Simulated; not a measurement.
```cif
data_alos8
_symmetry_space_group_name_H-M 'P 1'
_symmetry_Int_Tables_number 1
_cell_length_a 2.7341
_cell_length_b 2.7341
_cell_length_c 73.0003
_cell_angle_alpha 90.000
_cell_angle_beta 90.000
_cell_angle_gamma 120.000
_cell_volume 472.59
loop_
_atom_site_label
_atom_site_type_symbol
_atom_site_fract_x
_atom_site_fract_y
_atom_site_fract_z
_atom_site_occupancy
Os1 Os 0.33333 0.66667 0.09589 1
Os2 Os 0.66667 0.33333 0.12548 1
Os3 Os 0.33333 0.66667 0.15506 1
Os4 Os 0.66667 0.33333 0.18465 1
Os5 Os 0.33333 0.66667 0.21424 1
Os6 Os 0.66667 0.33333 0.24382 1
Os7 Os 0.33333 0.66667 0.27341 1
Os8 Os 0.66667 0.33333 0.30300 1
Os9 Os 0.33333 0.66667 0.33258 1
Os10 Os 0.66667 0.33333 0.36217 1
Os11 Os 0.33333 0.66667 0.39176 1
Os12 Os 0.66667 0.33333 0.42135 1
Al13 Al 0.00000 0.00000 0.45368 1
Al14 Al 0.33333 0.66667 0.48877 1
Al15 Al 0.66667 0.33333 0.52386 1
Os16 Os 0.33333 0.66667 0.57865 1
Os17 Os 0.66667 0.33333 0.60824 1
Os18 Os 0.33333 0.66667 0.63783 1
Os19 Os 0.66667 0.33333 0.66742 1
Os20 Os 0.33333 0.66667 0.69700 1
Os21 Os 0.66667 0.33333 0.72659 1
Os22 Os 0.33333 0.66667 0.75618 1
Os23 Os 0.66667 0.33333 0.78576 1
Os24 Os 0.33333 0.66667 0.81535 1
Os25 Os 0.66667 0.33333 0.84494 1
Os26 Os 0.33333 0.66667 0.87452 1
Os27 Os 0.66667 0.33333 0.90411 1
_calc_subject 'I(V) of Os(0001) + 3 layers Al(111) / 4.0 Å vacuum / Os(0001)'
_calc_method 'plane-wave DFT, PBE, PAW files; density and current solved under bias between two reservoirs (Landauer), atoms on ideal sites; PAW set soft_1 (and 2 further levels or steps)'
_calc_program 'unnamed code'
_calc_settings_of_one_run 'cutoff 420 eV, 8×8×1 k-mesh, Fermi-Dirac occupations, smearing width 0.1 eV, lead face Os(0001), overlayer Al(111), overlayer layers 3, gap 4 A, plane to plane, PAW set soft 1'
_calc_cost '2 runs, 75 min in all on 4 threads of Arm Neoverse V1, shared host (the runs of this entry)'
_calc_notes 'The program’s warnings: xc potential rough in thin density. On every other k-point the current differs by up to 4.7 % (at -0.5 V), a sign, though no proof, that the mesh serves. Spin-orbit coupling is left out, which matters for Os.'
_calc_conductance_at_0_v '2.7e14 S/m²'
_calc_current_density_at_minus_1_v '-2.14e14 A/m²'
_calc_current_density_at_minus_0p5_v '-1.12e14 A/m²'
_calc_current_density_at_0p5_v '1.32e14 A/m²'
_calc_current_density_at_1_v '2.25e14 A/m²'
_calc_voltage_drop_at_1_v '0.842 V'
```

[Logs are printed without paths, hosts, clocks, repeated set-up lines and the standing remarks that a program may print on its own settings, such as how far it seeks lower states.]

[Hosts, paths, dates, database ids (printed as entryN), source tags and the programs' standing remarks are cut or masked in the printed files.]
